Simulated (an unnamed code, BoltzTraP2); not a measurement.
# Strain and the band edges of KRbBr2 (invented, CuAu-ordered zincblende type)

Aim: how do the band edges of KRbBr2 (invented, CuAu-ordered zincblende type) move and split under small strains? The cell was relaxed beforehand at this level; its volume lies 2.6 % under that of the starting entry.

Main program and level: unnamed code; DFT PBEsol, scalar-relativistic, plane waves, PAW.

## Step 1: The structure

Symmetry: P-4m2, No. 115, tetragonal system. Conventional cell: a = 5.288 Å, b = 5.288 Å, c = 7.483 Å, α = 90.00°, β = 90.00°, γ = 90.00°. K has 4 Br at 3.18 Å nearest. Nearest to Rb lie 4 Br at 3.30 Å. Nearest to Br lie 2 K at 3.18 Å and 2 Rb at 3.30 Å. Farther neighbours and most contacts between anions are not listed.

## Step 2: Tighter thresholds

The runs that follow take small differences, which need a base closer to rest than an ordinary relaxation gives.

input.yaml

```yaml
crystal:
  lattice:
    - [5.2878772773, 0.0, 0.0]
    - [0.0, 5.2878772773, 0.0]
    - [0.0, 0.0, 7.4825860756]
  atoms:
    - { symbol: K, position: [0.0, 0.0, 0.0] }
    - { symbol: Rb, position: [0.5, 0.5, 0.5] }
    - { symbol: Br, position: [0.0, 0.5, 0.2357743354] }
    - { symbol: Br, position: [0.5, 0.0, 0.7642256646] }
kpoints:
  mp_grid: { grid: [4, 4, 4] }
hamiltonian:
  xc: pbesol
scf:
  occupations: { method: fixed }
output:
  forces: true
  stress: true
  eigenvalues: true
relax:
  adjacent_minimum: "off"
  f_tol: 0.001
  max_steps: 60
  cell: { stress_tol: 0.01 }
```

Started as:

```console
dft run input.yaml --threads 2 --pin off --max-ram 5120MiB --backend cpu --events-out ev --progress --plain --runs-dir out
```

Numbers of over 12 decimals in the logs are rounded to 6 here.

Log:

```text
Engine: dft, aarch64-unknown-linux-gnu
Pseudopotentials: kind: paw
Pseudopotential: K, paw, valence charge 9, recommended cutoff 420 eV (normal), K.paw
Pseudopotential: Rb, paw, valence charge 9, recommended cutoff 420 eV (normal), Rb.paw
Pseudopotential: Br, paw, valence charge 7, recommended cutoff 420 eV (normal), Br.paw
Functional definition: PBEsol
  exchange = pbesol_x
[...]
F+E_penalty+E_count = -10212.47292871 eV   max|allowed force component| = 4.014e-4 eV/Å   (the final SCF, on the basis selected at the relaxed cell)
  cell:  # Å, volume = 208.8414 Å³
    - [5.285544, 0.0, 0]
    - [0.0, 5.285544, 0.0]
    - [0, 0.0, 7.475445]
  atoms:
    - { symbol: K, position: [0, 0.0, 0] }
    - { symbol: Rb, position: [0.5, 0.5, 0.5] }
    - { symbol: Br, position: [0, 0.5, 0.236023] }
    - { symbol: Br, position: [0.5, 0.0, 0.763977] }
[key lines of the parts left out:]
SCF converged after 5 iterations
Free energy (F): -10212.472929 eV
Fermi energy:    -0.898587 eV
P = ⅓ Tr σ = -0.0003 GPa (-0.003 kbar)
```

Run time: 15 s. Hardware: 2 threads of Arm Neoverse V1, shared host; peak memory 0.42 GiB; 30 s of CPU time.

Little changed from the start: no atom moved by 0.005 Å and no cell edge by 0.1 %.

A gap read on the k-mesh alone can miss the band edges.

This step gave:

```
free energy                         : -10212.4729 eV
pressure                            : -2.68e-4 GPa
energy per atom                     : -2553.1182 eV
volume per atom                     : 52.21 Å³
VBM k                               : -0.5, -0.5, 0
CBM k                               : 0, 0, 0
gap on the ground-state mesh        : 4.164 eV
direct gap on the ground-state mesh : 4.235 eV
```

## Step 3: Curvature at the band edges

Central differences along 13 directions give the curvature at each extremum. Two step lengths are used, which the caption names.

input.yaml

```yaml
crystal:
  lattice:
    - [5.2855442021, 0.0, 0.0]
    - [0.0, 5.2855442021, 0.0]
    - [0.0, 0.0, 7.4754454078]
  atoms:
    - { symbol: K, position: [0.0, 0.0, 0.0] }
    - { symbol: Rb, position: [0.5, 0.5, 0.5] }
    - { symbol: Br, position: [0.0, 0.5, 0.2360226782] }
    - { symbol: Br, position: [0.5, 0.0, 0.7639773218] }
kpoints:
  mp_grid: { grid: [4, 4, 4] }
hamiltonian:
  xc: pbesol
scf:
  occupations: { method: gaussian, width: 0.01 }
  n_extra_bands: 10
output:
  eigenvalues: true
  eigenstates:
    kpoints:
      - [0.0, 0.0, 0.0]
      - [0.006729764, 0.0, 0.0]
      - [0.0, 0.006729764, 0.0]
      - [0.0, 0.0, 0.009518033]
      - [0.004758662, 0.004758662, 0.0]
      - [0.004758662, -0.004758662, 0.0]
      - [0.004758662, 0.0, 0.006730265]
      - [0.004758662, 0.0, -0.006730265]
      [... 151 more points cut here ...]
checkpoint:
  read: start.run
  write: ck
  compress: false
  write_wavefunctions: false
  write_every: 100000
```

Log:

```text
Warning: checkpoint.read: basis.xc_grid differs: saved 2, current 1 (points along each axis for each point of the dense box; where the key is left out runs that use forces, runs that use the stress, dielectric runs by a finite field, finite-displacement phonons, runs of phonons.displacement_patterns under a GGA or a meta-GGA, phonons by method: dfpt, dielectric runs by the response, runs on support functions, runs on [...]
[...]
--- Band table (eV; the first three rows and the last of 18) ---
  k-point 0: bands = [... 12 lower, -1.0518, -1.0353, -0.9701, -0.9701, 3.2636, 5.0933, 5.9885, 7.4164, ... 6 higher]
  k-point 1: bands = [... 12 lower, -1.0562, -1.0562, -0.9670, -0.9670, 3.5920, 5.0775, 5.9220, 6.9242, ... 6 higher]
  k-point 2: bands = [... 12 lower, -1.0602, -1.0602, -0.9643, -0.9643, 4.3512, 4.4822, 6.0622, 6.2416, ... 6 higher]
  k-point 17: bands = [... 12 lower, -1.1930, -1.1102, -0.9818, -0.9818, 5.2914, 5.2914, 5.7911, 6.2586, ... 6 higher]
[key lines of the parts left out:]
SCF converged after 2 iterations
Free energy (F): -10212.473252 eV
Fermi energy:    1.182481 eV
```

Elapsed: 45 s, on 2 threads; peak memory 0.66 GiB; 90 s of CPU time.

Numbers from this step:

| Quantity | Value |
| --- | --- |
| free energy | -10212.4733 eV |
| energy per atom | -2553.1183 eV |
| gap | 4.162 eV |
| gap on the ground-state mesh | 4.162 eV |
| direct gap on the ground-state mesh | 4.234 eV |
| least direct gap at the extrema | 4.234 eV |

Principal masses from central differences at 0.008 and 0.03 1/Å; none where several bands meet, where no mass tensor could be fitted or where the gap at the point is too small for a parabola. Band extrema:

```
      band  point    k1    k2    k3  valleys in the zone  degeneracy  E - E_VBM (eV)  direct gap there (eV)  m1 (m_e)  m2 (m_e)  m3 (m_e)  DOS mass of one valley (m_e)  conductivity mass (m_e)  non-parabolicity (1/eV)
conduction      Γ     0     0     0                    1           1           4.162                  4.234     0.489     0.489      0.49                         0.489                    0.489                        -
   valence      M  -0.5  -0.5     0                    1           1               0                  6.017      2.18      15.3      15.3                          7.99                     5.09                        -
   valence      Z     0     0  -0.5                    1           2         -0.0656                  5.316         -         -         -                             -                        -                        -
```

The refined gap is 4.162 eV, within a few meV of the value on the ground-state mesh.

## Step 4: Strained cell: uniform, +0.5 %

Uniform scaling of the cell gives the volume potentials and the stiffness against it.

The cell differs from the one that the last finished run ended in (a 5.286 → 5.312 Å, b 5.286 → 5.312 Å, c 7.475 → 7.513 Å).

input.yaml

```yaml
crystal:
  lattice:
    - [5.3119719231, 0.0, 0.0]
    - [0.0, 5.3119719231, 0.0]
    - [0.0, 0.0, 7.5128226349]
  atoms:
    - { symbol: K, position: [0.0, 0.0, 0.0] }
    - { symbol: Rb, position: [0.5, 0.5, 0.5] }
    - { symbol: Br, position: [0.0, 0.5, 0.2360226782] }
    - { symbol: Br, position: [0.5, 0.0, 0.7639773218] }
kpoints:
  mp_grid: { grid: [4, 4, 4] }
hamiltonian:
  xc: pbesol
scf:
  occupations: { method: gaussian, width: 0.01 }
  n_extra_bands: 7
output:
  forces: true
  stress: true
  eigenvalues: true
  eigenstates: { kpoints: [[0.0, 0.0, 0.0], [0.5, 0.5, 0.0]] }
  write_potential: true
  volumetric_format: npy
relax:
  adjacent_minimum: "off"
  f_tol: 0.002
  max_steps: 30
```

Log:

```text
[...]
k-point 17: bands = [... 12 lower, -1.2516, -1.1716, -1.0481, -1.0481, 5.2209, 5.2209, 5.7126, 6.1743, ... 3 higher]
--- Relaxed structure (2 steps of the walk, 2 accepted, 0 SCFs on fresh bases) ---
  F+E_penalty+E_count = -10212.47157529 eV   max|allowed force component| = 9.102e-4 eV/Å
  atoms:
    - { symbol: K, position: [0, 0, 0] }
    - { symbol: Rb, position: [0.5, 0.5, 0.500000] }
    - { symbol: Br, position: [0, 0.5, 0.236123] }
    - { symbol: Br, position: [0.5, 0, 0.763877] }
[key lines of the parts left out:]
SCF converged after 4 iterations
Free energy (F): -10212.471575 eV
Fermi energy:    1.106518 eV
P = ⅓ Tr σ = -0.1363 GPa (-1.363 kbar)
```

Elapsed: 9 s, on 2 threads; peak memory 0.43 GiB.

Hardly anything moved in the relaxation; the energy changed by under 0.2 meV an atom.

From the run's Fermi level; bands 1 to 16 are filled. Levels at the listed points:

```
 k1   k2  k3  band 14 (eV)  band 15 (eV)  band 16 (eV)  band 17 (eV)  band 18 (eV)  band 19 (eV)
  0    0   0        -2.202        -2.142        -2.142         2.074         3.916         4.801
0.5  0.5   0        -2.153        -2.153        -2.074          3.94          3.94         4.596
```

The pressure is -0.14 GPa.

## Step 5: Strained cell: uniform, -0.5 %

The opposite sign, so that central differences cancel the even orders.

The cell differs from the one that the last finished run ended in (a 5.312 → 5.259 Å, b 5.312 → 5.259 Å, c 7.513 → 7.438 Å).

Changes to input.yaml since step 4:

```diff
@@ -2,5 +2,5 @@
   lattice:
-    - [5.3119719231, 0.0, 0.0]
-    - [0.0, 5.3119719231, 0.0]
-    - [0.0, 0.0, 7.5128226349]
+    - [5.2591164811, 0.0, 0.0]
+    - [0.0, 5.2591164811, 0.0]
+    - [0.0, 0.0, 7.4380681808]
   atoms:
```

Log:

```text
[...]
Crystal: 4 atoms, lattice volume = 205.724 Å³
Basis set: ecut = 420 eV, 4033 PW (Γ), exchange–correlation on 72×72×100 points (8 copies of the dense FFT grid, shifted against one another)
Bands: 23, of which v1, the nominal top of the filled ones, is band 16 counted from 1 (15 counted from 0)
Symmetry: 8 space group operations
[...]
k-point 17: bands = [... 12 lower, -1.1325, -1.0471, -0.9135, -0.9135, 5.3699, 5.3699, 5.8704, 6.3448, ... 3 higher]
--- Relaxed structure (2 steps of the walk, 2 accepted, 0 SCFs on fresh bases) ---
  F+E_penalty+E_count = -10212.47153175 eV   max|allowed force component| = 1.133e-3 eV/Å
  atoms:
    - { symbol: K, position: [0, 0.0, 0.0] }
    - { symbol: Rb, position: [0.5, 0.5, 0.5] }
    - { symbol: Br, position: [0, 0.5, 0.235880] }
    - { symbol: Br, position: [0.5, 0.0, 0.764120] }
[key lines of the parts left out:]
SCF converged after 4 iterations
Free energy (F): -10212.471532 eV
Fermi energy:    1.262108 eV
P = ⅓ Tr σ = 0.1464 GPa (1.464 kbar)
```

It took 9.8 s on 2 threads; peak memory 0.41 GiB.

No atom moved by 0.005 Å in the relaxation.

From the run's Fermi level; bands 1 to 16 are filled. Levels at the listed points:

```
 k1   k2  k3  band 14 (eV)  band 15 (eV)  band 16 (eV)  band 17 (eV)  band 18 (eV)  band 19 (eV)
  0    0   0        -2.235        -2.165        -2.165          2.09          3.91         4.808
0.5  0.5   0        -2.174        -2.174         -2.09         3.936         3.936         4.596
```

The pressure is 0.15 GPa.

## Step 6: Strained cell: along x, +0.5 %

A stretch along x gives the potentials and stresses for that axis.

The cell differs from the one that the last finished run ended in (a 5.259 → 5.312 Å, b 5.259 → 5.286 Å, c 7.438 → 7.475 Å).

Changes to input.yaml since step 5:

```diff
@@ -2,5 +2,5 @@
   lattice:
-    - [5.2591164811, 0.0, 0.0]
-    - [0.0, 5.2591164811, 0.0]
-    - [0.0, 0.0, 7.4380681808]
+    - [5.3119719231, 0.0, 0.0]
+    - [0.0, 5.2855442021, 0.0]
+    - [0.0, 0.0, 7.4754454078]
   atoms:
```

Log:

```text
[...]
Crystal: 4 atoms, lattice volume = 209.886 Å³
Basis set: ecut = 420 eV, 4129 PW (Γ), exchange–correlation on 72×72×100 points (8 copies of the dense FFT grid, shifted against one another)
Bands: 23, of which v1, the nominal top of the filled ones, is band 16 counted from 1 (15 counted from 0)
Symmetry: 4 space group operations
[...]
k-point 26: bands = [... 12 lower, -1.2120, -1.1313, -1.0037, -1.0030, 5.2703, 5.2717, 5.7644, 6.2292, ... 3 higher]
--- Relaxed structure (3 steps of the walk, 3 accepted, 0 SCFs on fresh bases) ---
  F+E_penalty+E_count = -10212.47274915 eV   max|allowed force component| = 3.895e-4 eV/Å
  atoms:
    - { symbol: K, position: [0.0, 0.0, -0.000583122] }
    - { symbol: Rb, position: [0.5, 0.5, 0.499455] }
    - { symbol: Br, position: [0.0, 0.5, 0.236576] }
    - { symbol: Br, position: [0.5, 0.0, 0.764552] }
[key lines of the parts left out:]
SCF converged after 5 iterations
Free energy (F): -10212.472749 eV
Fermi energy:    1.157759 eV
P = ⅓ Tr σ = -0.0470 GPa (-0.470 kbar)
```

The job ended after 20 s (2 threads; peak memory 0.45 GiB; 40 s of CPU time).

Hardly anything moved in the relaxation; the energy changed by under 0.2 meV an atom.

From the run's Fermi level; bands 1 to 16 are filled. Levels at the listed points:

```
 k1   k2  k3  band 14 (eV)  band 15 (eV)  band 16 (eV)  band 17 (eV)  band 18 (eV)  band 19 (eV)
  0    0   0        -2.213        -2.154        -2.147         2.079         3.917         4.805
0.5  0.5   0        -2.159        -2.159        -2.079         3.936          3.94         4.597
```

## Step 7: Strained cell: along x, -0.5 %

The opposite sign, so that central differences cancel the even orders.

The cell differs from the one that the last finished run ended in (a 5.312 → 5.259 Å).

Changes to input.yaml since step 6:

```diff
@@ -2,3 +2,3 @@
   lattice:
-    - [5.3119719231, 0.0, 0.0]
+    - [5.2591164811, 0.0, 0.0]
     - [0.0, 5.2855442021, 0.0]
```

Log:

```text
[...]
Crystal: 4 atoms, lattice volume = 207.797 Å³
Basis set: ecut = 420 eV, 4113 PW (Γ), exchange–correlation on 72×72×100 points (8 copies of the dense FFT grid, shifted against one another)
Bands: 23, of which v1, the nominal top of the filled ones, is band 16 counted from 1 (15 counted from 0)
Symmetry: 4 space group operations
[...]
k-point 26: bands = [... 12 lower, -1.1734, -1.0889, -0.9602, -0.9596, 5.3180, 5.3195, 5.8174, 6.2885, ... 3 higher]
--- Relaxed structure (3 steps of the walk, 3 accepted, 0 SCFs on fresh bases) ---
  F+E_penalty+E_count = -10212.47273656 eV   max|allowed force component| = 4.087e-4 eV/Å
  atoms:
    - { symbol: K, position: [0.0, 0.0, 0.000593431] }
    - { symbol: Rb, position: [0.5, 0.5, 0.500550] }
    - { symbol: Br, position: [0.0, 0.5, 0.235421] }
    - { symbol: Br, position: [0.5, 0.0, 0.763436] }
[key lines of the parts left out:]
SCF converged after 5 iterations
Free energy (F): -10212.472737 eV
Fermi energy:    1.209161 eV
P = ⅓ Tr σ = 0.0472 GPa (0.472 kbar)
```

The job ended after 20 s (2 threads; peak memory 0.45 GiB).

No atom moved by 0.005 Å in the relaxation.

From the run's Fermi level; bands 1 to 16 are filled. Levels at the listed points:

```
 k1   k2  k3  band 14 (eV)  band 15 (eV)  band 16 (eV)  band 17 (eV)  band 18 (eV)  band 19 (eV)
  0    0   0        -2.224        -2.159        -2.153         2.085          3.91         4.805
0.5  0.5   0        -2.168        -2.167        -2.085         3.938         3.941         4.596
```

## Step 8: Strained cell: along z, +0.5 %

A stretch along z gives the potentials and stresses for that axis.

The cell differs from the one that the last finished run ended in (a 5.259 → 5.286 Å, c 7.475 → 7.513 Å).

Changes to input.yaml since step 7:

```diff
@@ -2,5 +2,5 @@
   lattice:
-    - [5.2591164811, 0.0, 0.0]
+    - [5.2855442021, 0.0, 0.0]
     - [0.0, 5.2855442021, 0.0]
-    - [0.0, 0.0, 7.4754454078]
+    - [0.0, 0.0, 7.5128226349]
   atoms:
```

Log:

```text
[...]
Crystal: 4 atoms, lattice volume = 209.886 Å³
Basis set: ecut = 420 eV, 4137 PW (Γ), exchange–correlation on 72×72×108 points (8 copies of the dense FFT grid, shifted against one another)
Bands: 23, of which v1, the nominal top of the filled ones, is band 16 counted from 1 (15 counted from 0)
Symmetry: 8 space group operations
[...]
k-point 17: bands = [... 12 lower, -1.2137, -1.1299, -1.0054, -1.0054, 5.2682, 5.2682, 5.7651, 6.2328, ... 3 higher]
--- Relaxed structure (2 steps of the walk, 2 accepted, 0 SCFs on fresh bases) ---
  F+E_penalty+E_count = -10212.47275472 eV   max|allowed force component| = 7.537e-4 eV/Å
  atoms:
    - { symbol: K, position: [0, 0.0, 0.0] }
    - { symbol: Rb, position: [0.5, 0.5, 0.5] }
    - { symbol: Br, position: [0, 0.5, 0.236109] }
    - { symbol: Br, position: [0.5, 0.0, 0.763891] }
[key lines of the parts left out:]
SCF converged after 4 iterations
Free energy (F): -10212.472755 eV
Fermi energy:    1.157101 eV
P = ⅓ Tr σ = -0.0469 GPa (-0.469 kbar)
```

The job ended after 9 s (2 threads; peak memory 0.42 GiB).

From the run's Fermi level; bands 1 to 16 are filled. Levels at the listed points:

```
 k1   k2  k3  band 14 (eV)  band 15 (eV)  band 16 (eV)  band 17 (eV)  band 18 (eV)  band 19 (eV)
  0    0   0        -2.214        -2.147        -2.147          2.08         3.909         4.802
0.5  0.5   0        -2.161        -2.161         -2.08         3.942         3.942         4.596
```

[end of part 1 of 2]

[Launcher and loader lines and one remark on files are left out of these logs.]

[Logs are printed without paths, hosts, clocks, repeated set-up lines and the standing remarks that a program may print on its own settings, such as how far it seeks lower states.]

[Hosts, paths, dates, database ids (printed as entryN), source tags and the programs' standing remarks are cut or masked in the printed files.]
